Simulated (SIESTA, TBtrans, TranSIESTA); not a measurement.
# CN in line between two Au chains: electron transport, part 3 of 3

Aim: how much does the transmission of CN in line between two Au chains hang on the level of theory, and what does each level cost? The current runs along the third cell vector; the first and last atoms are layers of the leads.

SIESTA 5.4.2, TranSIESTA 5.4.2 and TBtrans 5.4.2; PBE, numerical atomic orbitals (DZP), PseudoDojo norm-conserving files converted to PSML; other levels are named step by step (the session's first sound run).

So far, conductance (G₀): step 4 (T(E) at 0 V, case PBE, DZP) 0.189; step 6 (case periodic cell) 0.193; step 8 (case basis TZP) 0.199. Also open channels of the lead: 1.000 in steps 4, 6 and 8.

## Step 9: Self-consistent junction, 0 V, case basis TZP, energy shift 0.002 Ry

This step: PBE, numerical atomic orbitals (TZP), PseudoDojo norm-conserving files converted to PSML; open system by non-equilibrium Green functions (TranSIESTA 5.4.2).

Changed here: basis TZP, energy shift 0.002 Ry. A smaller basis is cheaper as a rule and a larger one more complete; the conductance shows what that is worth. The electrode was run again at this level first.

The input, DEV.fdf:

```
SystemLabel DEV
NumberOfAtoms 12
NumberOfSpecies 3
%block ChemicalSpeciesLabel
  1 79 Au
  2 6 C
  3 7 N
%endblock ChemicalSpeciesLabel
LatticeConstant 1.0 Ang
%block LatticeVectors
  9.000000 0.000000 0.000000
  0.000000 9.000000 0.000000
  0.000000 0.000000 28.434100
%endblock LatticeVectors
AtomicCoordinatesFormat Ang
%block AtomicCoordinatesAndAtomicSpecies
  4.500000 4.500000 1.300000 1
  4.500000 4.500000 3.900000 1
  4.500000 4.500000 6.500000 1
  4.500000 4.500000 9.100000 1
  4.500000 4.500000 11.700000 1
  4.500000 4.500000 13.639100 2
  4.500000 4.500000 14.819100 3
  4.500000 4.500000 16.734100 1
  4.500000 4.500000 19.334100 1
  4.500000 4.500000 21.934100 1
  4.500000 4.500000 24.534100 1
  4.500000 4.500000 27.134100 1
%endblock AtomicCoordinatesAndAtomicSpecies
XC.Functional GGA
XC.Authors PBE
PAO.BasisSize TZP
PAO.EnergyShift 0.002 Ry
PAO.SplitNorm 0.15
Mesh.Cutoff 300 Ry
ElectronicTemperature 300 K
Spin non-polarized
MaxSCFIterations 200
SCF.MustConverge true
SCF.DM.Tolerance 0.002
SCF.H.Tolerance 0.03 eV
TS.SCF.DM.Tolerance 0.0001
TS.SCF.H.Tolerance 2.205e-04 Ry
SCF.Mixer.Method Pulay
SCF.Mixer.Weight 0.1
SCF.Mixer.History 10
WriteMullikenPop 1
%block kgrid.MonkhorstPack
  1 0 0 0.0
  0 1 0 0.0
  0 0 6 0.0
%endblock kgrid.MonkhorstPack
%block TS.Elecs
  Left
  Right
%endblock TS.Elecs
%block TS.Elec.Left
  HS ELEC.TSHS
  chemical-potential Left
  semi-inf-direction -A3
  electrode-position 1
  bulk true
  Eta 0.0001 eV
  Out-of-core true
  tbt.Out-of-core false
%endblock TS.Elec.Left
%block TS.Elec.Right
  HS ELEC.TSHS
  chemical-potential Right
  semi-inf-direction +A3
  electrode-position end -1
  bulk true
  Eta 0.0001 eV
  Out-of-core true
  tbt.Out-of-core false
%endblock TS.Elec.Right
%block TS.ChemPots
  Left
  Right
%endblock TS.ChemPots
%block TS.ChemPot.Left
  mu V/2
  contour.eq
    begin
      C-Left
      T-Left
    end
%endblock TS.ChemPot.Left
%block TS.Contour.C-Left
  part circle
  from -130.0 eV + V/2 to -10 kT + V/2
  points 40
  method g-legendre
%endblock TS.Contour.C-Left
%block TS.Contour.T-Left
  part tail
  from prev to inf
  points 10
  method g-fermi
%endblock TS.Contour.T-Left
%block TS.ChemPot.Right
  mu -V/2
  contour.eq
    begin
      C-Right
      T-Right
    end
%endblock TS.ChemPot.Right
%block TS.Contour.C-Right
  part circle
  from -130.0 eV - V/2 to -10 kT - V/2
  points 40
  method g-legendre
%endblock TS.Contour.C-Right
%block TS.Contour.T-Right
  part tail
  from prev to inf
  points 10
  method g-fermi
%endblock TS.Contour.T-Right
TS.Elecs.Neglect.Principal true
TS.Contours.Eq.Pole 2.5 eV
%block TS.Contours.nEq
  neq
%endblock TS.Contours.nEq
%block TS.Contour.nEq.neq
  part line
  from -|V|/2 - 5 kT to |V|/2 + 5 kT
  delta 0.02 eV
  method mid-rule
%endblock TS.Contour.nEq.neq
SaveElectrostaticPotential true
DM.UseSaveDM true
SolutionMethod transiesta
TS.Voltage 0 eV
TS.SCF.dQ.Converge false
TS.Contours.nEq.Eta 0.005 eV
```

Command:

```
> OMP_NUM_THREADS=1 mpirun -n 2 siesta DEV.fdf > long.scf0.out
```

Output:

```text
[...]
initatomlists: Number of atoms, orbitals, and projectors:     12   284   266
siesta: k-grid: Number of k-points = 4
ts: Voltage                                         =    0.0000 Volts
Attempting to read DM, EDM from TSDE file... Failed...
Attempting to read DM from file... Failed...
InitMesh: MESH = 96 x 96 x 300 = 2764800
[...]
iscf     Eharris(eV)        E_KS(eV)     FreeEng(eV)     dDmax    Ef(eV) dHmax(eV)
[...]
ts-scf:   11   -48123.856278   -48123.879177   -48123.879177  0.000633 -6.114838  0.002640
[...]
ts-q:    84.585    56.521     0.466    56.517     0.458  0.251E-01
ts-scf:   14   -48123.878027   -48123.875267   -48123.875267  0.000057 -6.114838  0.000015
[...]
SCF Convergence by DM+H criterion
max |DM_out - DM_in|         :     0.0000568896
max |H_out - H_in|      (eV) :     0.0000151631
     Q(TS) - Q(dev)          :     0.0250908325
SCF cycle converged after 14 iterations
Total charge                  [Q]  :    199.02509
Excess charge                [dQ]  :  2.50908E-02
siesta:         Total =  -40750.519336
siesta:         Fermi =      -6.114838
dhscf: Vacuum level (max, mean) =    0.189168    0.098130 eV
Job completed
```

Run time: 48 s. Hardware: 2 MPI ranks of Arm Neoverse V2, shared host; peak memory 0.8 GiB.

The open region is not held to a fixed charge; it ends 0.025 electron over neutrality, which is small. The largest force on an atom between the electrode layers and over 3 Å from them is 1.4 eV/Å, so this geometry lies well off its minimum at this level.

## Step 10: T(E) at 0 V, case basis TZP, energy shift 0.002 Ry

This step: PBE, numerical atomic orbitals (TZP), PseudoDojo norm-conserving files converted to PSML; open system by non-equilibrium Green functions (TBtrans 5.4.2).

The input, TBT.fdf:

```
TS.Voltage 0 eV
%block TBT.k
  1 0 0 0.0
  0 1 0 0.0
  0 0 1 0.0
%endblock TBT.k
%block TBT.Contour.line
  from -2.0125 eV to 2.0125 eV
  delta 0.025 eV
  method mid-rule
%endblock TBT.Contour.line
TBT.T.Bulk true
TBT.DOS.Gf true
TBT.T.Eig 3
TBT.Elecs.Eta 0.0001 eV
TBT.DOS.A true
TBT.Current.Orb true
%include DEV.fdf
```

Command:

```
> OMP_NUM_THREADS=1 mpirun -n 2 tbtrans TBT.fdf > long.tbt0.out
```

Output:

```text
[set-up: chosen lines alone; mixer, timer, moment and ruler lines and repeats of a warning are left out throughout]
                           *  WELCOME TO TBtrans  *
reinit: Reading from file TBT.fdf
reinit: System Label: DEV
tbt: Number of transport k-points = 1
tbt: Electronic temperature (reference)             =  300.0000 K
tbt: No applied bias
tbt:           >> Electrodes <<
tbt: >> Left
tbt:   Chemical shift                               =    0.000000 eV
tbt:   Electronic temperature                       =  300.000000 K
[...]
tbt:   Chemical shift                               =    0.000000 eV
tbt:   Electronic temperature                       =  300.000000 K
tbt:   Electrode self-energy imaginary Eta          =  0.1000E-03 eV
ts:              >> TBtrans contour <<
 Left principal cell is perfect!
 Right principal cell is perfect!
Region (6): [A]-device
  [ 4 -- 9 ]
  [ 1 -- 3 ]
  [ 4 -- 6 ]
  [ 10 -- 12 ]
  [ 8 -- 9 ]
Region (3): [TRI] device region
tbt: [memory] sum of electrode and sparse: 1.602 MB
tbt: Estimated file size of DEV.TBT.nc: 8.526 MB
[...]
Currents (ensure entire Fermi function window):
Left -> Right, V [V] / I [A]:  0.00000     V /  0.00000     A
Left -> Right, V [V] / P [W]:  0.00000     V /  0.00000     W
```

Elapsed: 4.2 s, on 2 MPI ranks; peak memory 0.19 GiB.

One spin. The transmission by energy, zero at the Fermi level:

| energy (eV) | transmission |
| --- | --- |
| -2.000 | 1.74 |
| -1.900 | 1.78 |
| -1.800 | 1.81 |
| -1.700 | 1.84 |
| -1.600 | 1.87 |
| -1.500 | 1.89 |
| -1.400 | 1.92 |
| -1.300 | 1.98 |
| -1.200 | 2.11 |
| -1.100 | 2.28 |
| -1.000 | 1.52 |
| -0.900 | 1.55 |
| -0.800 | 1.41 |
| -0.700 | 1.25 |
| -0.600 | 1.09 |
| -0.500 | 0.909 |
| -0.400 | 0.732 |
| -0.300 | 0.558 |
| -0.200 | 0.393 |
| -0.100 | 0.231 |
| 0.000 | 0.120 |
| 0.100 | 0.0934 |
| 0.200 | 0.0766 |
| 0.300 | 0.0654 |
| 0.400 | 0.0577 |
| 0.500 | 0.0523 |
| 0.600 | 0.0483 |
| 0.700 | 0.0453 |
| 0.800 | 0.0430 |
| 0.900 | 0.0411 |
| 1.000 | 0.0397 |
| 1.100 | 0.0385 |
| 1.200 | 0.0375 |
| 1.300 | 0.0366 |
| 1.400 | 0.0359 |
| 1.500 | 0.0352 |
| 1.600 | 0.0346 |
| 1.700 | 0.0341 |
| 1.800 | 0.0336 |
| 1.900 | 0.0331 |
| 2.000 | 0.0326 |

The conductance is 0.126 G0, 0.67 times that of the case PBE, DZP. The thermopower is positive, since T(E) falls through the Fermi level.

## Step 11: Self-consistent junction, 0 V, case two zetas on s and p semicore shells

This step: PBE, numerical atomic orbitals (DZP), PseudoDojo norm-conserving files converted to PSML; open system by non-equilibrium Green functions (TranSIESTA 5.4.2).

Changed here: two zetas on s and p semicore shells. A second zeta on the semicore shells lowers the energy and can shift d bands. The electrode was run again at this level first.

Edit DEV.fdf of step 9 so:

```diff
@@ -31,4 +31,4 @@
 XC.Authors PBE
-PAO.BasisSize TZP
-PAO.EnergyShift 0.002 Ry
+PAO.BasisSize DZP
+PAO.EnergyShift 0.01 Ry
 PAO.SplitNorm 0.15
@@ -47,2 +47,13 @@
 WriteMullikenPop 1
+%block PAO.Basis
+Au 4
+  n=5 0 2
+    0.0 0.0
+  n=6 0 2 P 1
+    0.0 0.0
+  n=5 1 2
+    0.0 0.0
+  n=5 2 2
+    0.0 0.0
+%endblock PAO.Basis
 %block kgrid.MonkhorstPack
```

Command:

```
> OMP_NUM_THREADS=1 mpirun -n 2 siesta DEV.fdf > semicore.scf0.out
```

Output:

```text
[...]
initatomlists: Number of atoms, orbitals, and projectors:     12   256   266
siesta: k-grid: Number of k-points = 4
ts: Voltage                                         =    0.0000 Volts
Attempting to read DM, EDM from TSDE file... Failed...
Attempting to read DM from file... Failed...
InitMesh: MESH = 96 x 96 x 300 = 2764800
[...]
iscf     Eharris(eV)        E_KS(eV)     FreeEng(eV)     dDmax    Ef(eV) dHmax(eV)
[...]
ts-scf:   10   -48146.423551   -48146.424431   -48146.424431  0.000256 -5.374604  0.002690
[...]
ts-q:    84.652    56.532     0.421    56.537     0.418  0.592E-02
ts-scf:   13   -48146.426404   -48146.426522   -48146.426522  0.000027 -5.374604  0.000178
[...]
SCF Convergence by DM+H criterion
max |DM_out - DM_in|         :     0.0000270352
max |H_out - H_in|      (eV) :     0.0001775267
     Q(TS) - Q(dev)          :     0.0059184495
SCF cycle converged after 13 iterations
Total charge                  [Q]  :    199.00592
Excess charge                [dQ]  :  5.91845E-03
siesta:         Total =  -40735.200601
siesta:         Fermi =      -5.374604
dhscf: Vacuum level (max, mean) =    0.310936    0.124131 eV
Job completed
```

The job ended after 31 s (2 MPI ranks; peak memory 0.7 GiB).

The open region is not held to a fixed charge; it ends 0.0059 electron over neutrality, which is small. The largest force on an atom between the electrode layers and over 3 Å from them is 1.3 eV/Å, so this geometry lies well off its minimum at this level.

## Step 12: T(E) at 0 V, case two zetas on s and p semicore shells

This step: PBE, numerical atomic orbitals (DZP), PseudoDojo norm-conserving files converted to PSML; open system by non-equilibrium Green functions (TBtrans 5.4.2).

TBT.fdf is that of step 10.

Command:

```
> OMP_NUM_THREADS=1 mpirun -n 2 tbtrans TBT.fdf > semicore.tbt0.out
```

Output:

```text
[set-up: chosen lines alone; mixer, timer, moment and ruler lines and repeats of a warning are left out throughout]
                           *  WELCOME TO TBtrans  *
reinit: Reading from file TBT.fdf
reinit: System Label: DEV
tbt: Number of transport k-points = 1
tbt: Electronic temperature (reference)             =  300.0000 K
tbt: No applied bias
tbt:           >> Electrodes <<
tbt: >> Left
tbt:   Chemical shift                               =    0.000000 eV
tbt:   Electronic temperature                       =  300.000000 K
[...]
tbt:   Chemical shift                               =    0.000000 eV
tbt:   Electronic temperature                       =  300.000000 K
tbt:   Electrode self-energy imaginary Eta          =  0.1000E-03 eV
ts:              >> TBtrans contour <<
 Left principal cell is perfect!
 Right principal cell is perfect!
Region (6): [A]-device
  [ 4 -- 9 ]
  [ 1 -- 3 ]
  [ 4 -- 5 ]
  [ 10 -- 12 ]
  [ 8 -- 9 ]
Region (4): [TRI] device region
tbt: [memory] sum of electrode and sparse: 991.367 kB
tbt: Estimated file size of DEV.TBT.nc: 5.413 MB
[...]
Currents (ensure entire Fermi function window):
Left -> Right, V [V] / I [A]:  0.00000     V /  0.00000     A
Left -> Right, V [V] / P [W]:  0.00000     V /  0.00000     W
```

Elapsed: 3.4 s, on 2 MPI ranks; peak memory 0.2 GiB.

One spin. The transmission by energy, zero at the Fermi level:

energy (eV), transmission and a bar:
```
   -2.000       1.63 ######################
   -1.900       1.71 #######################
   -1.800       1.77 ########################
   -1.700       1.82 ########################
   -1.600       1.84 #########################
   -1.500       1.85 #########################
   -1.400       1.86 #########################
   -1.300       1.89 #########################
   -1.200       2.00 ###########################
   -1.100       2.22 ##############################
   -1.000       1.71 #######################
   -0.900       1.57 #####################
   -0.800       1.41 ###################
   -0.700       1.29 #################
   -0.600       1.19 ################
   -0.500       1.09 ###############
   -0.400       0.99 #############
   -0.300       0.88 ############
   -0.200       0.75 ##########
   -0.100       0.58 ########
    0.000       0.16 ##
    0.100       0.12 #
    0.200       0.09 #
    0.300       0.08 #
    0.400       0.07 
    0.500       0.06 
    0.600       0.05 
    0.700       0.05 
    0.800       0.05 
    0.900       0.04 
    1.000       0.04 
    1.100       0.04 
    1.200       0.04 
    1.300       0.04 
    1.400       0.04 
    1.500       0.04 
    1.600       0.04 
    1.700       0.04 
    1.800       0.04 
    1.900       0.04 
    2.000       0.03
```

The conductance is 0.221 G0, 17 % over that of the case PBE, DZP. That is a thermal mean; T at the Fermi level itself gives 0.162 G0. The thermopower is positive, since T(E) falls through the Fermi level.

## Step 13: Levels compared

This step: transmission of one junction over levels of basis, functional and code, with cost (SIESTA post-processed).

The levels are set side by side. They share one geometry, unless a row names other leads, so they differ by the settings that each row names.

Times from shared hosts. Ladder, by row:

| level | program | T at E_F, sum over listed spins | conductance (G0) | r.m.s. of T(E) from the first row | core-minutes, all zero-bias steps |
| --- | --- | --- | --- | --- | --- |
| PBE, DZP | TBtrans | 0.1524 | 0.1892 | 0 | 1.31 |
| periodic cell | TBtrans | 0.1553 | 0.1931 | 0.01949 | 1.05 |
| basis TZP | TBtrans | 0.152 | 0.1991 | 0.01932 | 1.61 |
| basis TZP, energy shift 0.002 Ry | TBtrans | 0.1199 | 0.126 | 0.08153 | 2 |
| two zetas on s and p semicore shells | TBtrans | 0.1618 | 0.2208 | 0.05605 | 1.37 |

1e-10 stands for smaller values and for energies where a level's lead has no channel. Table of transmission by energy, zero at the Fermi level:

| energy (eV) | PBE, DZP | periodic cell | basis TZP | basis TZP, energy shift 0.002 Ry | two zetas on s and p semicore shells |
| --- | --- | --- | --- | --- | --- |
| -2.000 | 1.66 | 1.64 | 1.62 | 1.74 | 1.63 |
| -1.800 | 1.80 | 1.78 | 1.79 | 1.81 | 1.77 |
| -1.600 | 1.86 | 1.85 | 1.87 | 1.87 | 1.84 |
| -1.400 | 1.88 | 1.88 | 1.89 | 1.92 | 1.86 |
| -1.200 | 2.05 | 2.04 | 2.06 | 2.11 | 2.00 |
| -1.125 | 2.21 | 2.22 | 2.21 | 2.27 | 2.19 |
| -1.100 | 2.19 | 2.23 | 2.20 | 2.28 | 2.22 |
| -1.000 | 1.62 | 1.67 | 1.59 | 1.52 | 1.71 |
| -0.800 | 1.34 | 1.37 | 1.32 | 1.41 | 1.41 |
| -0.600 | 1.10 | 1.12 | 1.10 | 1.09 | 1.19 |
| -0.400 | 0.884 | 0.894 | 0.904 | 0.732 | 0.992 |
| -0.200 | 0.623 | 0.629 | 0.678 | 0.393 | 0.746 |
| 0.000 | 0.152 | 0.155 | 0.152 | 0.120 | 0.162 |
| 0.200 | 0.0893 | 0.0924 | 0.0866 | 0.0766 | 0.0914 |
| 0.400 | 0.0646 | 0.0671 | 0.0618 | 0.0577 | 0.0652 |
| 0.600 | 0.0530 | 0.0551 | 0.0506 | 0.0483 | 0.0533 |
| 0.800 | 0.0468 | 0.0486 | 0.0447 | 0.0430 | 0.0469 |
| 1.000 | 0.0430 | 0.0445 | 0.0412 | 0.0397 | 0.0431 |
| 1.200 | 0.0404 | 0.0418 | 0.0388 | 0.0375 | 0.0406 |
| 1.400 | 0.0386 | 0.0397 | 0.0371 | 0.0359 | 0.0387 |
| 1.600 | 0.0371 | 0.0381 | 0.0358 | 0.0346 | 0.0372 |
| 1.800 | 0.0357 | 0.0366 | 0.0346 | 0.0336 | 0.0358 |
| 2.000 | 0.0345 | 0.0352 | 0.0336 | 0.0326 | 0.0346 |

## Step 14: Results

```yaml
conductance_pbe_dzp: 0.189 G₀
conductance_periodic_cell: 0.193 G₀
conductance_basis_tzp: 0.199 G₀
conductance_basis_tzp_energy_shift_0p002_ry: 0.126 G₀
conductance_two_zetas_on_s_and_p_semicore_shells: 0.221 G₀
```

In words: The conductance is 0.189 G0 by PBE, DZP and spans 0.126 (basis TZP, energy shift 0.002 Ry) to 0.221 G0 (two zetas on s and p semicore shells) over the 5 levels of the ladder counted here; side tests aren't counted. So the choice matters moderately. In the case PBE, DZP the junction passes 11 % of what the lead's channels allow (their thermal mean is 1.78). A band edge or a sharp feature lies within a few thermal energies of the Fermi level, so the conductance differs from T(E_F), and it and the thermopower move with small shifts of the levels. Among rungs that give a conductance the cost spans 1.1 to 2 core-minutes on shared hosts, where costs within about 30 % count as alike and the number of cycles enters too; among the ladder's rungs the cheapest within 10 % of the conductance by PBE, DZP is periodic cell or PBE, DZP, a match at the Fermi level that need not hold over the whole curve. The geometry stands as built, unrelaxed; at zero bias the first case bears forces up to 1.3 eV/Å on atoms away from the electrode layers. A band edge of the lead lies within 0.04 eV of the Fermi level in the cases PBE, DZP, periodic cell, basis TZP and two zetas on s and p semicore shells, so small shifts move those values. In the first case T(E) lies between 0.12 and 0.38 within 0.08 eV of the Fermi level, so small shifts of the levels move the conductance much. The leads are evenly spaced chains of single atoms, an idealisation: real ones can dimerise or buckle, and some carry moments. Spin-orbit coupling is left out. Of the session's 19 records, 7 are not shown: repeated electrode runs and relaxations, cycles of the same form as earlier ones, some side tests of settings, or summaries that rest on unsound runs.

[Logs are printed without paths, hosts, clocks, repeated set-up lines and the standing remarks that a program may print on its own settings, such as how far it seeks lower states.]

[Hosts, paths, dates, database ids (printed as entryN), source tags and the programs' standing remarks are cut or masked in the printed files.]

[The hand estimate by Mott's formula is printed only where it lies within 25 % of the full integral.]
